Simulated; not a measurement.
## The stack of 2H-WSe2 under 1T-GeBr2, shifted by two thirds of the diagonal between two gates

How does the stack of 2H-WSe2 under 1T-GeBr2, shifted by two thirds of the diagonal take up charge from its gate?

Program: an electronic-structure code. Level of theory: plane-wave DFT, PBE-D3(BJ), built-in PAW. Results are calculated unless marked as measured.

## Step 1: The structure

The cell holds 6 atoms: 2 Se, 1 W, 2 Br and 1 Ge. Cell: a = 3.304 Å, b = 3.304 Å, c = 50.393 Å, α = 90.0°, β = 90.0°, γ = 120.0°. Regions: layer 1: 2H-WSe2, 3 atoms (2 Se and 1 W); layer 2: 1T-GeBr2, 3 atoms (2 Br and 1 Ge). Vacuum lies along c.

## Step 2: Relaxing the slab

The starting cell is a guess, so the in-plane lattice and the atoms are relaxed first, with the slab cut off from its images along the normal.

File input.yaml:

```yaml
crystal:
  lattice:
    - [3.30437, 0.0, 0.0]
    - [-1.652185, 2.8616683635, 0.0]
    - [0.0, 0.0, 50.3934388971]
  atoms:
    - { symbol: Se, position: [0.3333333333, 0.6666666667, 0.4038224111] }
    - { symbol: W, position: [0.0, 0.0, 0.4409338686] }
    - { symbol: Se, position: [0.3333333333, 0.6666666667, 0.4780453261] }
    - { symbol: Br, position: [0.3333333333, 0.6666666667, 0.5405534635] }
    - { symbol: Ge, position: [0.6666666667, 0.3333333333, 0.5683655262] }
    - { symbol: Br, position: [0.0, 0.0, 0.5961775889] }
  periodic: [true, true, false]
kpoints:
  mp_grid: { grid: [12, 12, 1] }
hamiltonian:
  xc: pbe
  dispersion: d3bj
scf:
  occupations: { method: fermi_dirac, width: 0.05 }
  convergence: { dr2_threshold: 1.0e-09 }
relax:
  f_tol: 0.004
  max_steps: 90
  cell: {}
output:
  write_potential: true
  write_density: true
  volumetric_format: npy
```

Launch:

```console
$ dft run input.yaml --threads 8 --pin off --max-ram 12288MiB --backend cpu --events-out ev --progress --plain --runs-dir out
```

Numbers of over 12 decimals in the logs are rounded to 6 here.

The program printed:

```text
Warning: relax.cell: scf.convergence.dr2_threshold = 1e-9 eV is looser than the 1.54706346652e-10 eV advised for a relaxation that steers and ends on the stress (1e-10 eV for each atom of the cell: 6, times the square of relax.cell.stress_2d_tol = 0.05 N/m over 19.7 Å (the atoms' height at the walk's start and 5 Å past either face), 2.539e-2 GPa, over a crystal's default 0.05). What an SCF threshold leaves in a stress goes as its square root, and in the free energy as the threshold itself, and one threshold admits the most on a small cell: [figures from the program's tests cut] Set scf.convergence.dr2_threshold to 1.54706346652e-10 eV or tighter. [rest of the remark cut]
Engine: dft, x86_64-unknown-linux-gnu
Pseudopotentials: kind: paw
Pseudopotential: Se, paw, valence charge 16, recommended cutoff 420 eV (normal), Se.paw
Pseudopotential: W, paw, valence charge 14, recommended cutoff 420 eV (normal), W.paw
Pseudopotential: Br, paw, valence charge 7, recommended cutoff 420 eV (normal), Br.paw
Pseudopotential: Ge, paw, valence charge 14, recommended cutoff 420 eV (normal), Ge.paw
Functional definition: PBE
  parameter kappa = 0.804
  parameter beta = 0.066725
  exchange = pbe_x(kappa = kappa, mu = beta*pi^2/3)
  correlation = pbe_c(beta = beta)
Crystal: 6 atoms, lattice volume = 476.521 Å³
Basis set: ecut = 420 eV, 9505 PW (Γ), exchange–correlation on 48×48×720 points (8 copies of the dense FFT grid, shifted against one another)
Bands: 45, of which v1, the nominal top of the filled ones, is band 37 counted from 1 (36 counted from 0)
Symmetry: 6 space group operations
Space group: P3m1 (ITA 156), of the structure as read, at distance tolerance 7.8e-5 Å
k-points: 19 of 144 (time reversal used)
Non-local potential: Se, projectors of the file, l = 0: 2, l = 1: 2, l = 2: 3, l = 3: 1
Non-local potential: W, projectors of the file, l = 0: 3, l = 1: 2, l = 2: 2, l = 3: 1
Non-local potential: Br, projectors of the file, l = 0: 2, l = 1: 2, l = 2: 2
Non-local potential: Ge, projectors of the file, l = 0: 2, l = 1: 2, l = 2: 3, l = 3: 1
PAW form: soft (Blöchl's): semilocal exchange-correlation on the pseudo side does not see the compensation charge
PAW one-centre angular grid: Se, 590 points (default); XC on 64 Gauss nodes
PAW one-centre angular grid: W, 590 points (default); XC on 64 Gauss nodes
PAW one-centre angular grid: Br, 110 points (default); XC on 64 Gauss nodes
PAW one-centre angular grid: Ge, 590 points (default); XC on 64 Gauss nodes
Initial density: superposition of atomic densities (neutral atoms: chi_scale 0, normalization atom), corrected by the library's trained network
Initial wavefunctions: pseudopotential atomic-orbital guess
Functional: x = pbe(κ = 0.804, μ = 0.219515), c = pbe(β = 0.066725)
SCF iter   1: F=—  HF=-31184.724010 eV  |F-HF|=—  |Δ(HF+E_count)|=         —  Δρ=2.65e-3  dr2=7.10e-1  ethr=1.77e-3  ⟨swp⟩=18.7  Hψ=5893  notcnv=0  defer=5
preconditioner: auto → LDOS  [metal: Δε(μ)=0.124 eV  Ē_g=9.658 eV  σ=0.050 eV  W_gap=0.48  n_scr=32 (ndim 8)  ℏωp=10.1 eV  f_vac=0.734  D(μ)=1.84/eV (n_scr^D=12)  β→1.0]
SCF iter   2: F=—  HF=-31184.714385 eV  |F-HF|=—  |Δ(HF+E_count)|=   9.62e-3  Δρ=1.37e-3  dr2=5.36e-2  ethr=9.60e-4  ⟨swp⟩=3.1  Hψ=1217  notcnv=0  defer=28
SCF iter   3: F=—  HF=-31184.713908 eV  |F-HF|=—  |Δ(HF+E_count)|=   4.77e-4  Δρ=8.89e-4  dr2=3.98e-2  ethr=7.25e-5  ⟨swp⟩=4.1  Hψ=1684  notcnv=0  defer=28
SCF iter   4: F=—  HF=-31184.710304 eV  |F-HF|=—  |Δ(HF+E_count)|=   3.60e-3  Δρ=2.67e-4  dr2=2.50e-3  ethr=5.38e-5  ⟨swp⟩=2.6  Hψ=1100  notcnv=0  defer=28
SCF iter   5: F=—  HF=-31184.710248 eV  |F-HF|=—  |Δ(HF+E_count)|=   5.55e-5  Δρ=1.15e-4  dr2=2.39e-4  ethr=3.38e-6  ⟨swp⟩=3.1  Hψ=1458  notcnv=0  defer=28
SCF iter   6: F=—  HF=-31184.710237 eV  |F-HF|=—  |Δ(HF+E_count)|=   1.13e-5  Δρ=4.26e-5  dr2=1.31e-5  ethr=3.23e-7  ⟨swp⟩=2.9  Hψ=1435  notcnv=0  defer=28
SCF iter   7: F=—  HF=-31184.710250 eV  |F-HF|=—  |Δ(HF+E_count)|=   1.30e-5  Δρ=2.02e-5  dr2=1.04e-5  ethr=1.77e-8  ⟨swp⟩=3.7  Hψ=1955  notcnv=0  defer=28
SCF iter   8: F=—  HF=-31184.710253 eV  |F-HF|=—  |Δ(HF+E_count)|=   2.50e-6  Δρ=9.71e-6  dr2=2.24e-6  ethr=1.40e-8  ⟨swp⟩=2.7  Hψ=1207  notcnv=0  defer=28
SCF iter   9: F=—  HF=-31184.710140 eV  |F-HF|=—  |Δ(HF+E_count)|=   1.13e-4  Δρ=3.54e-6  dr2=2.39e-7  ethr=3.03e-9  ⟨swp⟩=2.2  Hψ=1202  notcnv=0  defer=28
SCF iter  10: F=—  HF=-31184.710140 eV  |F-HF|=—  |Δ(HF+E_count)|=   1.18e-8  Δρ=1.24e-6  dr2=1.92e-8  ethr=3.23e-10  ⟨swp⟩=3.1  Hψ=1575  notcnv=0  defer=28
SCF iter  11: F=—  HF=-31184.710140 eV  |F-HF|=—  |Δ(HF+E_count)|=  3.64e-10  Δρ=4.36e-7  dr2=1.97e-9  ethr=2.60e-11  ⟨swp⟩=3.4  Hψ=1619  notcnv=0  defer=28
SCF iter  12: F=-31184.710140 eV  HF=-31184.710140 eV  |F-HF|=5.82e-10  |Δ(HF+E_count)|=  2.00e-10  Δρ=1.49e-7  dr2=2.59e-10  ethr=1.35e-12  ⟨swp⟩=12.9  Hψ=6886  notcnv=0
SCF 1 converged in 12 iterations: F = -31184.710140 eV  dr2 = 2.59e-10
  greatest PAW one-centre occupation: 1.000 electrons in one spin orbital (limit 2), on the Se atom at site 2 (counted from 0), in its partial waves of l = 2
relax step   1: F+E_penalty+E_count = -31184.71013982 eV  Δ(F+E_penalty+E_count) = +0.000e0 eV  max|allowed force component| = 5.672e0 eV/Å  Δτ_max = 0.0000 Å  P = +26.319 N/m  Ω = 476.521 Å³  fix = [c, alpha, beta]  reactions: c +0.000 N/m  (12 SCF iters, accepted)
Crystal: 6 atoms, lattice volume = 486.765 Å³
Basis set: ecut = 420 eV, 9649 PW (Γ), exchange–correlation on 48×48×720 points (8 copies of the dense FFT grid, shifted against one another)
Initial density: handed on by an earlier stage of this run
Initial wavefunctions: those handed on with the density
iter 1 solved again at ethr=3.15e-4 eV; its pass at ethr=3.10e-3 eV (dr2=2.33e-1 eV) is discarded
SCF iter   1: F=—  HF=-31187.122633 eV  |F-HF|=—  |Δ(HF+E_count)|=         —  Δρ=4.66e-3  dr2=2.36e-1  ethr=3.15e-4  ⟨swp⟩=2.7  Hψ=5921  notcnv=0
preconditioner: auto → Resta (q_TF=auto, 1.993 Å⁻¹)  ε∞=2.1  [insulator: Δε(μ)=0.984 eV  Ē_g=9.692 eV  σ=0.050 eV  W_gap=1.00  n_scr=30 (ndim 8)  ℏωp=10.1 eV  f_vac=0.733  D(μ)=0.00/eV (n_scr^D=0)  ε∞_Penn≈2.1  vacuum switching on, ρ_ref=6.8e-3 e/Å³]
SCF iter   2: F=—  HF=-31187.102904 eV  |F-HF|=—  |Δ(HF+E_count)|=   1.97e-2  Δρ=2.99e-3  dr2=2.36e-1  ethr=3.15e-4  ⟨swp⟩=4.4  Hψ=2057  notcnv=0  defer=14
SCF iter   3: F=—  HF=-31187.081820 eV  |F-HF|=—  |Δ(HF+E_count)|=   2.11e-2  Δρ=1.66e-3  dr2=5.86e-2  ethr=3.15e-4  ⟨swp⟩=4.0  Hψ=1455  notcnv=0  defer=26
[...]
relax step   5: F+E_penalty+E_count = -31188.53629426 eV  Δ(F+E_penalty+E_count) = -7.523e-2 eV  max|allowed force component| = 9.618e-2 eV/Å  Δτ_max = 0.2000 Å  P = +0.251 N/m  Ω = 527.449 Å³  energy of the carried Pulay correction = -2.124e-3 eV  fix = [c, alpha, beta]  reactions: c +0.000 N/m  (14 SCF iters, accepted)
[...]
relax step   6: F+E_penalty+E_count = -31188.54011388 eV  Δ(F+E_penalty+E_count) = -3.820e-3 eV  max|allowed force component| = 1.933e-2 eV/Å  Δτ_max = 0.0590 Å  P = +0.216 N/m  Ω = 528.828 Å³  energy of the carried Pulay correction = -2.179e-3 eV  fix = [c, alpha, beta]  reactions: c +0.000 N/m  (11 SCF iters, accepted)
[...]
relax step   7: F+E_penalty+E_count = -31188.54026571 eV  Δ(F+E_penalty+E_count) = -1.518e-4 eV  max|allowed force component| = 4.929e-3 eV/Å  Δτ_max = 0.0075 Å  P = -0.020 N/m  Ω = 529.834 Å³  energy of the carried Pulay correction = -2.219e-3 eV  fix = [c, alpha, beta]  reactions: c -0.000 N/m  (10 SCF iters, accepted)
[...]
relax step   8: F+E_penalty+E_count = -31188.54027883 eV  Δ(F+E_penalty+E_count) = -1.311e-5 eV  max|allowed force component| = 6.290e-4 eV/Å  Δτ_max = 0.0027 Å  P = -0.001 N/m  Ω = 529.713 Å³  energy of the carried Pulay correction = -2.214e-3 eV  fix = [c, alpha, beta]  reactions: c -0.000 N/m  (8 SCF iters, accepted)
Initial wavefunctions: pseudopotential atomic-orbital guess (no wavefunctions were taken with the density)
iter 1 solved again at ethr=7.77e-7 eV; its pass at ethr=3.10e-3 eV (dr2=5.75e-4 eV) is discarded
SCF iter   1: F=—  HF=-31188.500988 eV  |F-HF|=—  |Δ(HF+E_count)|=         —  Δρ=6.93e-4  dr2=7.59e-5  ethr=7.77e-7  ⟨swp⟩=5.7  Hψ=8513  notcnv=0
preconditioner: auto → Resta (q_TF=auto, 1.965 Å⁻¹)  ε∞=2.2  [insulator: Δε(μ)=0.731 eV  Ē_g=8.893 eV  σ=0.050 eV  W_gap=1.00  n_scr=30 (ndim 8)  ℏωp=9.7 eV  f_vac=0.717  D(μ)=0.00/eV (n_scr^D=0)  ε∞_Penn≈2.2  vacuum switching on, ρ_ref=5.7e-3 e/Å³]
SCF iter   2: F=—  HF=-31188.529423 eV  |F-HF|=—  |Δ(HF+E_count)|=   2.84e-2  Δρ=3.49e-4  dr2=3.73e-5  ethr=1.03e-7  ⟨swp⟩=3.4  Hψ=1736  notcnv=0
SCF iter   3: F=—  HF=-31188.539380 eV  |F-HF|=—  |Δ(HF+E_count)|=   9.96e-3  Δρ=1.50e-4  dr2=4.06e-5  ethr=5.04e-8  ⟨swp⟩=3.4  Hψ=1540  notcnv=0
SCF iter   4: F=—  HF=-31188.541886 eV  |F-HF|=—  |Δ(HF+E_count)|=   2.51e-3  Δρ=4.36e-5  dr2=1.14e-5  ethr=5.04e-8  ⟨swp⟩=2.7  Hψ=1195  notcnv=0
SCF iter   5: F=—  HF=-31188.542152 eV  |F-HF|=—  |Δ(HF+E_count)|=   2.65e-4  Δρ=1.66e-5  dr2=3.54e-7  ethr=1.54e-8  ⟨swp⟩=2.9  Hψ=1209  notcnv=0
SCF iter   6: F=—  HF=-31188.542248 eV  |F-HF|=—  |Δ(HF+E_count)|=   9.70e-5  Δρ=6.39e-6  dr2=2.38e-7  ethr=4.79e-10  ⟨swp⟩=3.5  Hψ=1616  notcnv=0
SCF iter   7: F=—  HF=-31188.542260 eV  |F-HF|=—  |Δ(HF+E_count)|=   1.17e-5  Δρ=1.47e-6  dr2=1.48e-8  ethr=3.22e-10  ⟨swp⟩=2.6  Hψ=1115  notcnv=0
SCF iter   8: F=—  HF=-31188.542261 eV  |F-HF|=—  |Δ(HF+E_count)|=   6.76e-7  Δρ=4.30e-7  dr2=2.59e-9  ethr=2.00e-11  ⟨swp⟩=3.0  Hψ=1617  notcnv=0
SCF iter   9: F=—  HF=-31188.542261 eV  |F-HF|=—  |Δ(HF+E_count)|=   5.94e-9  Δρ=3.47e-7  dr2=7.44e-9  ethr=1.35e-12  ⟨swp⟩=17.5  Hψ=7054  notcnv=0  recentre
SCF iter  10: F=-31188.542261 eV  HF=-31188.542261 eV  |F-HF|=2.36e-9  |Δ(HF+E_count)|=  3.64e-10  Δρ=1.93e-7  dr2=7.50e-10  ethr=1.35e-12  ⟨swp⟩=8.8  Hψ=5536  notcnv=0
SCF 9 converged in 10 iterations: F = -31188.542261 eV  dr2 = 7.50e-10
relax step   9: F+E_penalty+E_count = -31188.54226087 eV  Δ(F+E_penalty+E_count) = -1.982e-3 eV  max|allowed force component| = 6.240e-4 eV/Å  Δτ_max = 0.0000 Å  P = +0.006 N/m  Ω = 529.713 Å³  fix = [c, alpha, beta]  reactions: c +0.000 N/m  stress off target by 5.71e-3 N/m on what of the cell is left free  SCF on the basis re-selected at this cell (its energy is not comparable with the rows above)  (10 SCF iters)
basis re-selected at this cell: Δ(F+E_penalty+E_count) = -1.982e-3 eV, ΔP = +0.006 N/m vs the last step (what re-selecting the basis moved, of the pressure what is left beyond the Pulay correction that the steps carried, after the strain that the cell walked since its last selection, with what the two solves' SCF thresholds leave and, on support functions, any second-order correction that the steps lacked; it is no m [...]
WARN: The output density's exchange-correlation potential varies sharply where the density is thin. Do not read a vacuum level from v_tot or v_xc, or from such a field of the output density. On a cell that repeats whose density bears no net charge and no dipole along the vacuum's axis use v_es (v_loc + v_h of the components); under efield.dipole_correction with no amplitude use v_es + v_field, which holds any externa [...]
SCF converged after 10 iterations
Free energy (F): -31188.542261 eV
Harris-Foulkes:  -31188.542261 eV  (|F-HF|=2.36e-9)
Internal energy: -31188.542243 eV  (E = F + TS)
E sigma→0 (E₀):  -31188.542252 eV
Entropy (-TS):   -0.000017 eV (-0.003 meV/atom)
Fermi energy:    -4.694980 eV
--- Per-component energies (eV) ---
  E_band       = -2173.900984
  E_kinetic    = 1061.855224
  E_local      = -403382.173464  (includes V_loc(G=0)·N_el)
  E_nonlocal   = -636.125028
  E_hartree    = 200749.183121
  E_xc         = -1078.640756
  E_vxc        = -704.979586  (∫ρ·V_xc dr)
  E_paw        = -18891.663948  (= ΣΔE_a)
  E_vpaw       = -10.846478  (= ΣTr[D̂ρ^β])
  E_aug_tail   = -0.000933  (compensation charges beyond the density's cutoff)
  E_ewald      = 190990.793991
  E_disp       = -1.770450  (pairwise vdW)
  E_smearing   = -0.000017  (= −TS)
  E_closure    = 0.000000  (closes the sum)
  Σ components = -31188.542261   (vs F -31188.542261, Δ=0.00e0)
--- Forces (eV/Å), atoms counted from 1 ---
  atom   1  Se     0.00000000    -0.00000000     0.00035007
  atom   2  W      0.00000000     0.00000000    -0.00062355
  atom   3  Se     0.00000000    -0.00000000    -0.00024964
  atom   4  Br    -0.00000000     0.00000000     0.00052831
  atom   5  Ge    -0.00000000     0.00000000    -0.00052796
  atom   6  Br     0.00000000    -0.00000000     0.00052560
  max |Σ_I F_I| component: 2.83e-6 eV/Å
--- 2D stress c σ (N/m, compression-positive) ---
        0.005708       0.000000       0.000000
        0.000000       0.005708       0.000000
        0.000000       0.000000       0.000000
  P = ½ c Tr σ = 0.0057 N/m
--- Band table (eV; the first three rows and the last of 19) ---
  k-point 0: bands = [... 33 lower, -6.4872, -6.4872, -5.9761, -5.0627, -2.7624, -2.7624, -2.4835, -2.4835, ... 4 higher]
  k-point 1: bands = [... 33 lower, -6.5188, -6.5083, -5.7269, -5.1438, -2.9452, -2.7546, -2.6004, -2.5943, ... 4 higher]
  k-point 2: bands = [... 33 lower, -6.6448, -6.4457, -5.6896, -5.4246, -3.1021, -3.0743, -2.8770, -2.4819, ... 4 higher]
  k-point 18: bands = [... 33 lower, -8.2273, -7.1977, -6.8733, -5.3877, -4.3320, -3.1877, -3.1733, -2.2155, ... 4 higher]
  the weakly bound empty levels are not read free of the cell's end (no_gap_told)
--- Relaxed structure (8 steps of the walk, 8 accepted, 1 SCFs on fresh bases) ---
  F+E_penalty+E_count = -31188.54226087 eV   max|allowed force component| = 6.240e-4 eV/Å   (the final SCF, on the basis selected at the relaxed cell)
  cell:  # Å, volume = 529.7131 Å³
    - [3.483919, 6.644644575496606e-18, 0]
    - [-1.741959, 3.017162, 0]
    - [0, 0, 50.3934388971]
  atoms:
    - { symbol: Se, position: [0.333333, 0.666667, 0.401997] }
    - { symbol: W, position: [-9.796941705870486e-17, 1.7475732792751823e-17, 0.434072] }
    - { symbol: Se, position: [0.333333, 0.666667, 0.466108] }
    - { symbol: Br, position: [0.333333, 0.666667, 0.538008] }
    - { symbol: Ge, position: [0.666667, 0.333333, 0.575259] }
    - { symbol: Br, position: [-5.879098293633729e-17, 1.7475732792751817e-17, 0.612455] }
```

Wall time 66 s (8 threads of Intel Xeon Platinum 8175M at 2.50GHz (Skylake/Cascade Lake), shared host); peak memory 1.7 GiB; 8.2 min of CPU time.

Step by step:

```tsv
step	energy less that of the first step (eV)	largest force component (eV/Å)	volume (Å³)
1	0.0000	5.6719	476.52
2	-2.3650	3.1770	486.76
3	-3.3948	1.3630	499.81
4	-3.7509	0.4729	518.64
5	-3.8262	0.0962	527.45
6	-3.8300	0.0193	528.83
7	-3.8301	0.0049	529.83
8	-3.8301	0.0006	529.71
9*	-3.8321	0.0006	529.71
```

Relaxation steps marked * repeat the geometry before them on a plane-wave basis chosen anew for their cell, so energy and pressure can jump there.

The run keeps the 6 symmetry operations that it works with, so distortions that break them were not tested.

```tsv
cell as run	before	after	change
a (Å)	3.304	3.484	+5.4 %
b (Å)	3.304	3.484	+5.4 %
```

The atoms that moved most (Å, along periodic axes as changes of fractional coordinates times the final cell, across vacuum about the mean position):

```tsv
atom	dx	dy	dz	length
Br6	0.000	0.000	0.820	0.820
Se3	0.000	0.000	-0.602	0.602
Ge5	0.000	0.000	0.347	0.347
W2	0.000	0.000	-0.346	0.346
Br4	0.000	0.000	-0.128	0.128
Se1	0.000	0.000	-0.092	0.092
```

Final coordinates:

```xyz
6
Lattice="3.4839 0.0000 0.0000 -1.7420 3.0172 0.0000 0.0000 0.0000 50.3934" Properties=species:S:1:pos:R:3
Se    0.0000    2.0114   20.2580
W     0.0000    0.0000   21.8744
Se    0.0000    2.0114   23.4888
Br    0.0000    2.0114   27.1121
Ge    1.7420    1.0057   28.9893
Br    0.0000    0.0000   30.8637
```

The lattice constant a goes from 3.304 to 3.484 Å.

[end of part 1 of 3]

[Logs are printed without paths, hosts, clocks, repeated set-up lines and the standing remarks that a program may print on its own settings, such as how far it seeks lower states.]

[Hosts, paths, dates, database ids (printed as entryN), source tags and the programs' standing remarks are cut or masked in the printed files.]

[Maps of the electrostatic potential energy from the program leave out the sawtooth potential of an applied field or a dipole correction, so their vacuum need not be flat; planar profiles and work functions include it.]
